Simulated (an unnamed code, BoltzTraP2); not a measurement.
## Carriers in RbNaF2 (invented, alpha-NaFeO2 type)

Aim: where do the bands of RbNaF2 (invented, alpha-NaFeO2 type) have their extrema, how heavy are electrons and holes, and what Seebeck coefficient follows?

Method: DFT LDA, scalar-relativistic, plane waves, PAW, in the unnamed code.

## 1. The starting structure

Symmetry: R-3m, No. 166, trigonal system. Conventional cell: a = 3.677 Å, b = 3.677 Å, c = 18.013 Å, α = 90.00°, β = 90.00°, γ = 120.00°. Na has 6 F at 2.60 Å nearest. Nearest to Rb lie 6 F at 2.60 Å. Nearest to F lie 3 Rb at 2.60 Å and 3 Na at 2.60 Å. Farther neighbours and most contacts between anions are not listed.

## 2. A first look on a coarse mesh

A cheap first run: it tells metal from semiconductor and sets the mesh and the occupations of what follows.

Input file input.yaml:

```yaml
crystal:
  lattice:
    - [1.838478, 1.061446, 6.004443]
    - [-1.838478, 1.061446, 6.004443]
    - [0.0, -2.122891, 6.004443]
  atoms:
    - { symbol: Na, position: [1.0, 0.0, 0.0] }
    - { symbol: Rb, position: [0.5, 0.5, 0.5] }
    - { symbol: F, position: [0.25, 0.25, 0.25] }
    - { symbol: F, position: [0.75, 0.75, 0.75] }
kpoints:
  mp_grid: { grid: [6, 6, 6] }
hamiltonian:
  xc: lda
scf:
  occupations: { method: gaussian, width: 0.1 }
output:
  forces: true
  stress: true
  eigenvalues: true
```

Command:

```
$ dft run input.yaml --threads 2 --pin off --max-ram 5120MiB --backend cpu --events-out ev --progress --plain --runs-dir out
```

Numbers of over 12 decimals in the logs are rounded to 6 here.

Output:

```text
basis.fft_grid_basis auto: the FFT boxes are laid along the combinations [[1, 0, -1], [0, 1, -1], [0, 0, 1]] of the cell's own vectors, 3.677, 3.677 and 6.369 Å long. The dense box has 25×25×45 points. Along the cell's own vectors, as sized, it would have 45×45×45, 3.24 times as many. Of the 12 symmetry operations that the crystal satisfies within crystal.symmetry.tolerance (time reversal apart; of a slab, those that [...]
Engine: dft, x86_64-unknown-linux-gnu
Pseudopotentials: kind: paw
Pseudopotential: Na, paw, valence charge 9, recommended cutoff 420 eV (normal), Na.paw
Pseudopotential: Rb, paw, valence charge 9, recommended cutoff 420 eV (normal), Rb.paw
Pseudopotential: F, paw, valence charge 7, recommended cutoff 420 eV (normal), F.paw
Functional definition: SPW92
  exchange = slater_x
  correlation = pw_c
Crystal: 4 atoms, lattice volume = 70.304 Å³
Basis set: ecut = 420 eV, 1401 PW (Γ), FFT grids on a1−a3, a2−a3, a3
Bands: 20, of which v1, the nominal top of the filled ones, is band 16 counted from 1 (15 counted from 0)
Symmetry: 12 space group operations
Space group: R-3m (ITA 166), of the structure as read, at distance tolerance 4.1e-5 Å
k-points: 32 of 216
Non-local potential: Na, projectors of the file, l = 0: 3, l = 1: 2, l = 2: 1
Non-local potential: Rb, projectors of the file, l = 0: 3, l = 1: 2, l = 2: 2
Non-local potential: F, projectors of the file, l = 0: 2, l = 1: 2, l = 2: 1
PAW form: soft (Blöchl's): semilocal exchange-correlation on the pseudo side does not see the compensation charge
PAW frozen core: Na, regenerated for the run's functional, and the local potential with it (the file was generated under x = pbe(κ = 0.804, μ = 0.219515), c = pbe(β = 0.066725))
PAW frozen core: Rb, regenerated for the run's functional, and the local potential with it (the file was generated under x = pbe(κ = 0.804, μ = 0.219515), c = pbe(β = 0.066725))
PAW frozen core: F, regenerated for the run's functional, and the local potential with it (the file was generated under x = pbe(κ = 0.804, μ = 0.219515), c = pbe(β = 0.066725))
PAW one-centre angular grid: Na, 110 points (default); XC on 64 Gauss nodes
PAW one-centre angular grid: Rb, 110 points (default); XC on 64 Gauss nodes
PAW one-centre angular grid: F, 110 points (default); XC on 64 Gauss nodes
Initial density: superposition of atomic densities (neutral atoms: chi_scale 0, normalization atom), corrected by the library's trained network
Initial wavefunctions: pseudopotential atomic-orbital guess
Functional: x = slater, c = lda
SCF iter   1: F=—  HF=-6229.643375 eV  |F-HF|=—  |Δ(HF+E_count)|=         —  Δρ=1.46e-2  dr2=1.10e-1  ethr=1.77e-3  ⟨swp⟩=6.3  Hψ=3279  notcnv=0
preconditioner: auto → none  [insulator: Δε(μ)=4.929 eV  Ē_g=18.665 eV  σ=0.100 eV  W_gap=1.00  n_scr=16 (ndim 8)  ℏωp=24.3 eV  f_vac=0.138  D(μ)=0.00/eV (n_scr^D=0)  ε∞_Penn≈2.7]
SCF iter   2: F=—  HF=-6229.622717 eV  |F-HF|=—  |Δ(HF+E_count)|=   2.07e-2  Δρ=1.01e-2  dr2=4.02e-2  ethr=3.42e-4  ⟨swp⟩=2.0  Hψ=1376  notcnv=0
SCF iter   3: F=—  HF=-6229.611173 eV  |F-HF|=—  |Δ(HF+E_count)|=   1.15e-2  Δρ=1.64e-3  dr2=9.51e-4  ethr=1.25e-4  ⟨swp⟩=2.0  Hψ=1094  notcnv=0
SCF iter   4: F=—  HF=-6229.610861 eV  |F-HF|=—  |Δ(HF+E_count)|=   3.12e-4  Δρ=3.51e-4  dr2=3.30e-5  ethr=2.97e-6  ⟨swp⟩=2.2  Hψ=1380  notcnv=0
SCF iter   5: F=—  HF=-6229.610853 eV  |F-HF|=—  |Δ(HF+E_count)|=   8.56e-6  Δρ=2.55e-5  dr2=3.05e-7  ethr=1.03e-7  ⟨swp⟩=1.1  Hψ=670  notcnv=0
SCF iter   6: F=-6229.610853 eV  HF=-6229.610853 eV  |F-HF|=2.46e-9  |Δ(HF+E_count)|=   1.50e-8  Δρ=8.28e-6  dr2=1.65e-8  ethr=3.13e-10  ⟨swp⟩=6.7  Hψ=3220  notcnv=0
SCF 1 converged in 6 iterations: F = -6229.610853 eV  dr2 = 1.65e-8
  greatest PAW one-centre occupation: 0.999 electrons in one spin orbital (limit 2), on the Na atom at site 0 (counted from 0), in its partial waves of l = 0
SCF converged after 6 iterations
Free energy (F): -6229.610853 eV
Harris-Foulkes:  -6229.610853 eV  (|F-HF|=2.46e-9)
Internal energy: -6229.610853 eV  (E = F + TS)
E sigma→0 (E₀):  -6229.610853 eV
Fermi energy:    3.829336 eV
--- Per-component energies (eV) ---
  E_band       = -340.764628
  E_kinetic    = 727.106157
  E_local      = -2898.943293  (includes V_loc(G=0)·N_el)
  E_nonlocal   = 445.605529
  E_hartree    = 995.160079
  E_xc         = -325.495729
  E_vxc        = -390.947809  (∫ρ·V_xc dr)
  E_paw        = -3142.953294  (= ΣΔE_a)
  E_vpaw       = -213.910805  (= ΣTr[D̂ρ^β])
  E_aug_tail   = 0.004117  (compensation charges beyond the density's cutoff)
  E_ewald      = -2030.733071
  E_core_change = 0.638653  (= ΣΔE_core)
  E_smearing   = -0.000000  (= −TS)
  E_closure    = 0.000000  (closes the sum)
  Σ components = -6229.610853   (vs F -6229.610853, Δ=0.00e0)
--- Forces (eV/Å), atoms counted from 1 ---
  atom   1  Na    -0.00000000    -0.00000000    -0.00000000
  atom   2  Rb    -0.00000000     0.00000000     0.00000000
  atom   3  F     -0.00000000     0.00000003     1.11513496
  atom   4  F      0.00000000    -0.00000003    -1.11513496
  max |Σ_I F_I| component: 2.22e-16 eV/Å
--- Stress (GPa, compression-positive) ---
       -1.108383       0.000000      -0.000000
        0.000000      -1.108383      -0.000000
       -0.000000      -0.000000      -1.151402
  P = ⅓ Tr σ = -1.1227 GPa (-11.227 kbar)
--- Band table (eV; the first three rows and the last of 32) ---
  k-point 0: bands = [... 12 lower, 0.6310, 1.0098, 1.0494, 1.0494, 6.4105, 10.3591, 11.1777, 12.7768]
  k-point 1: bands = [... 12 lower, 0.6359, 0.8119, 1.0307, 1.0562, 7.1003, 10.5005, 11.0193, 12.6185]
  k-point 2: bands = [... 12 lower, 0.5980, 0.9202, 1.0596, 1.1036, 8.4981, 9.8637, 11.7548, 12.9490]
  k-point 31: bands = [... 12 lower, 0.6958, 0.6958, 0.9847, 0.9847, 7.7156, 8.6794, 10.7758, 12.8522]
```

Wall time 0.49 s (2 threads of AMD EPYC 9R45, shared host); peak memory 0.39 GiB; 0.87 s of CPU time.

This step gave:

* free energy: -6229.6109 eV
* pressure: -1.123 GPa
* energy per atom: -1557.4027 eV
* volume per atom: 17.58 Å³
* VBM k: 0, 0, -0.5
* CBM k: 0, 0, 0
* gap on the ground-state mesh: 5.164 eV
* direct gap on the ground-state mesh: 5.361 eV

Force by atom:

| atom | x (eV/Å) | y (eV/Å) | z (eV/Å) | size |
| --- | --- | --- | --- | --- |
| Na1 | 0.00 | 0.00 | 0.00 | 0.00 |
| Rb2 | 0.00 | 0.00 | 0.00 | 0.00 |
| F3 | 0.00 | 0.00 | 1.12 | 1.12 |
| F4 | 0.00 | 0.00 | -1.12 | 1.12 |

The cell starts stretched (-1.1 GPa), and the mesh shows a gap of 5.16 eV.

## 3. Rough relaxation

The start is far from rest, so a rough relaxation on the coarse mesh comes first.

input.yaml: that of step 2 with these lines changed.

```diff
@@ -20 +20,6 @@
   eigenvalues: true
+relax:
+  adjacent_minimum: "off"
+  f_tol: 0.05
+  max_steps: 80
+  cell: { stress_tol: 0.5 }
```

Output:

```text
[...]
Crystal: 4 atoms, lattice volume = 70.304 Å³
Basis set: ecut = 420 eV, 1401 PW (Γ), FFT grids on a1−a3, a2−a3, a3
Bands: 20, of which v1, the nominal top of the filled ones, is band 16 counted from 1 (15 counted from 0)
Symmetry: 12 space group operations
[...]
k-points: 32 of 216
[...]
SCF iter   1: F=—  HF=-6229.643375 eV  |F-HF|=—  |Δ(HF+E_count)|=         —  Δρ=1.46e-2  dr2=1.10e-1  ethr=1.77e-3  ⟨swp⟩=6.3  Hψ=3279  notcnv=0
[...]
SCF iter   6: F=-6229.610853 eV  HF=-6229.610853 eV  |F-HF|=2.46e-9  |Δ(HF+E_count)|=   1.48e-8  Δρ=8.28e-6  dr2=1.66e-8  ethr=3.13e-10  ⟨swp⟩=6.7  Hψ=3216  notcnv=0
SCF 1 converged in 6 iterations: F = -6229.610853 eV  dr2 = 1.66e-8
[...]
relax step   1: F+E_penalty+E_count = -6229.61085285 eV  Δ(F+E_penalty+E_count) = +0.000e0 eV  max|allowed force component| = 1.115e0 eV/Å  Δτ_max = 0.0000 Å  P = -1.123 GPa  Ω = 70.304 Å³  (6 SCF iters, dr2 threshold 1.00e-7 eV, accepted)
Crystal: 4 atoms, lattice volume = 69.217 Å³
Basis set: ecut = 420 eV, 1297 PW (Γ), FFT grids on a1−a3, a2−a3, a3
[...]
iter 1 solved again at ethr=1.14e-3 eV; its pass at ethr=3.10e-3 eV (dr2=3.64e-1 eV) is discarded
[...]
SCF iter   7: F=-6229.891637 eV  HF=-6229.891637 eV  |F-HF|=3.91e-11  |Δ(HF+E_count)|=   1.37e-8  Δρ=3.54e-6  dr2=3.69e-9  ethr=4.44e-10  ⟨swp⟩=2.5  Hψ=2376  notcnv=0
SCF 2 converged in 7 iterations: F = -6229.891637 eV  dr2 = 3.69e-9
relax step   2: F+E_penalty+E_count = -6229.89163665 eV  Δ(F+E_penalty+E_count) = -2.808e-1 eV  max|allowed force component| = 2.333e-1 eV/Å  Δτ_max = 0.1950 Å  P = -3.123 GPa  Ω = 69.217 Å³  energy of the carried Pulay correction = +3.359e-3 eV  (7 SCF iters, dr2 threshold 4.00e-7 eV, accepted)
Crystal: 4 atoms, lattice volume = 63.310 Å³
Basis set: ecut = 420 eV, 1237 PW (Γ), FFT grids on a1−a3, a2−a3, a3
[...]
SCF iter   7: F=-6229.997449 eV  HF=-6229.997449 eV  |F-HF|=1.01e-9  |Δ(HF+E_count)|=   3.45e-8  Δρ=5.27e-6  dr2=3.10e-9  ethr=1.21e-9  ⟨swp⟩=3.0  Hψ=2208  notcnv=0
SCF 3 converged in 7 iterations: F = -6229.997449 eV  dr2 = 3.10e-9
relax step   3: F+E_penalty+E_count = -6229.99744935 eV  Δ(F+E_penalty+E_count) = -1.058e-1 eV  max|allowed force component| = 1.892e-1 eV/Å  Δτ_max = 0.1104 Å  P = -0.678 GPa  Ω = 63.310 Å³  energy of the carried Pulay correction = +2.258e-2 eV  (7 SCF iters, dr2 threshold 4.00e-7 eV, accepted)
[...]
relax step   4: F+E_penalty+E_count = -6230.00566670 eV  Δ(F+E_penalty+E_count) = -8.217e-3 eV  max|allowed force component| = 5.627e-3 eV/Å  Δτ_max = 0.0292 Å  P = -0.076 GPa  Ω = 62.853 Å³  energy of the carried Pulay correction = +2.414e-2 eV  (5 SCF iters, dr2 threshold 4.00e-7 eV, accepted)
[...]
relax step   5: F+E_penalty+E_count = -6229.99291827 eV  Δ(F+E_penalty+E_count) = +1.275e-2 eV  max|allowed force component| = 6.076e-3 eV/Å  Δτ_max = 0.0000 Å  P = -0.499 GPa  Ω = 62.853 Å³  stress off target by 6.27e-1 GPa  SCF on the basis re-selected at this cell (its energy is not comparable with the rows above)  (6 SCF iters)
[...]
relax step   6: F+E_penalty+E_count = -6229.99722491 eV  Δ(F+E_penalty+E_count) = -4.307e-3 eV  max|allowed force component| = 2.618e-3 eV/Å  Δτ_max = 0.0025 Å  P = +0.137 GPa  Ω = 61.996 Å³  energy of the carried Pulay correction = +2.849e-3 eV  (5 SCF iters, dr2 threshold 4.00e-7 eV, accepted)
[...]
SCF iter   4: F=-6229.994636 eV  HF=-6229.994636 eV  |F-HF|=2.09e-10  |Δ(HF+E_count)|=   3.69e-8  Δρ=2.43e-6  dr2=8.94e-10  ethr=1.25e-11  ⟨swp⟩=4.7  Hψ=3363  notcnv=0
SCF 7 converged in 4 iterations: F = -6229.994636 eV  dr2 = 8.94e-10
relax step   7: F+E_penalty+E_count = -6229.99463644 eV  Δ(F+E_penalty+E_count) = +2.588e-3 eV  max|allowed force component| = 2.569e-3 eV/Å  Δτ_max = 0.0000 Å  P = +0.085 GPa  Ω = 61.996 Å³  stress off target by 2.03e-1 GPa  SCF on the basis re-selected at this cell (its energy is not comparable with the rows above)  (4 SCF iters)
[...]
SCF converged after 4 iterations
Free energy (F): -6229.994636 eV
[...]
Internal energy: -6229.994636 eV  (E = F + TS)
E sigma→0 (E₀):  -6229.994636 eV
Fermi energy:    5.293811 eV
[...]
--- Forces (eV/Å), atoms counted from 1 ---
  atom   1  Na    -0.00000000     0.00000000    -0.00000000
  atom   2  Rb     0.00000000    -0.00000000     0.00000000
  atom   3  F      0.00000000    -0.00000000    -0.00256914
  atom   4  F     -0.00000000     0.00000000     0.00256914
  max |Σ_I F_I| component: 4.34e-19 eV/Å
--- Stress (GPa, compression-positive) ---
        0.025526       0.000000       0.000000
        0.000000       0.025526       0.000000
        0.000000       0.000000       0.203099
  P = ⅓ Tr σ = 0.0847 GPa (0.847 kbar)
--- Band table (eV; the first three rows and the last of 32) ---
  k-point 0: bands = [... 12 lower, 1.7854, 2.1656, 2.1656, 2.3456, 8.2420, 10.6349, 12.9480, 13.2751]
  k-point 1: bands = [... 12 lower, 1.8041, 1.8588, 2.1472, 2.2314, 9.1641, 11.0290, 11.9379, 13.7698]
  k-point 2: bands = [... 12 lower, 1.6910, 1.8348, 2.1341, 2.1803, 10.0757, 11.0906, 13.0935, 13.8201]
  k-point 31: bands = [... 12 lower, 1.9599, 1.9599, 1.9889, 1.9889, 9.3392, 10.4775, 11.4193, 13.3395]
--- Relaxed structure (5 steps of the walk, 5 accepted, 2 SCFs on fresh bases) ---
  F+E_penalty+E_count = -6229.99463644 eV   max|allowed force component| = 2.569e-3 eV/Å   (the final SCF, on the basis selected at the relaxed cell)
  cell:  # Å, volume = 61.9962 Å³
    - [1.744124, 1.006971, 5.883281]
    - [-1.744124, 1.006971, 5.883281]
    - [0, -2.013941, 5.883281]
  atoms:
    - { symbol: Na, position: [1.0, -5.551115123125783e-17, 0.0] }
    - { symbol: Rb, position: [0.500000, 0.500000, 0.500000] }
    - { symbol: F, position: [0.265470, 0.265470, 0.265470] }
    - { symbol: F, position: [0.734530, 0.734530, 0.734530] }
```

The job ended after 3.3 s (2 threads; peak memory 0.41 GiB).

Relaxation path:

| step | energy less that of the first step (eV) | largest force component (eV/Å) | pressure (GPa) | volume (Å³) |
| --- | --- | --- | --- | --- |
| 1 | 0.0000 | 1.1151 | -1.12 | 70.30 |
| 2 | -0.2808 | 0.2333 | -3.12 | 69.22 |
| 3 | -0.3866 | 0.1892 | -0.68 | 63.31 |
| 4 | -0.3948 | 0.0056 | -0.08 | 62.85 |
| 5* | -0.3821 | 0.0061 | -0.50 | 62.85 |
| 6 | -0.3864 | 0.0026 | 0.14 | 62.00 |
| 7* | -0.3838 | 0.0026 | 0.08 | 62.00 |

Relaxation steps marked * repeat the geometry before them on a plane-wave basis chosen anew for their cell, so energy and pressure can jump there.

Forces are held to the 12 operations that the run works with; a distortion that breaks them can't arise in this run.

| conventional cell, symmetrised | before | after | change |
| --- | --- | --- | --- |
| a (Å) | 3.677 | 3.488 | -5.1 % |
| b (Å) | 3.677 | 3.488 | -5.1 % |
| c (Å) | 18.013 | 17.650 | -2.0 % |
| volume (Å³/atom) | 17.58 | 15.50 | -11.8 % |

The atoms that moved most (Å, as changes of fractional coordinates times the final cell):

| atom | dx | dy | dz | length |
| --- | --- | --- | --- | --- |
| F3 | 0.000 | 0.000 | 0.273 | 0.273 |
| F4 | 0.000 | 0.000 | -0.273 | 0.273 |

The relaxed structure:

```xyz
4
Lattice="1.7441 1.0070 5.8833 -1.7441 1.0070 5.8833 0.0000 -2.0139 5.8833" Properties=species:S:1:pos:R:3 pbc="T T T"
Na    1.7441    1.0070    5.8833
Rb    0.0000    0.0000    8.8249
F     0.0000    0.0000    4.6855
F     0.0000    0.0000   12.9643
```

Numbers from this step:

| Item | Value |
| --- | --- |
| free energy | -6229.9946 eV |
| pressure | 0.08472 GPa |
| energy per atom | -1557.4987 eV |
| volume per atom | 15.50 Å³ |
| VBM k | 0, 0, 0 |
| gap on the ground-state mesh | 5.896 eV |
| direct gap on the ground-state mesh | 5.896 eV |

The relaxation ends with a largest force component of 0.0026 eV/Å and a pressure of 0.08 GPa.

(Part 1 of 4 ends here.)

[Launcher and loader lines and one remark on files are left out of these logs.]

[Logs are printed without paths, hosts, clocks, repeated set-up lines and the standing remarks that a program may print on its own settings, such as how far it seeks lower states.]

[Hosts, paths, dates, database ids (printed as entryN), source tags and the programs' standing remarks are cut or masked in the printed files.]
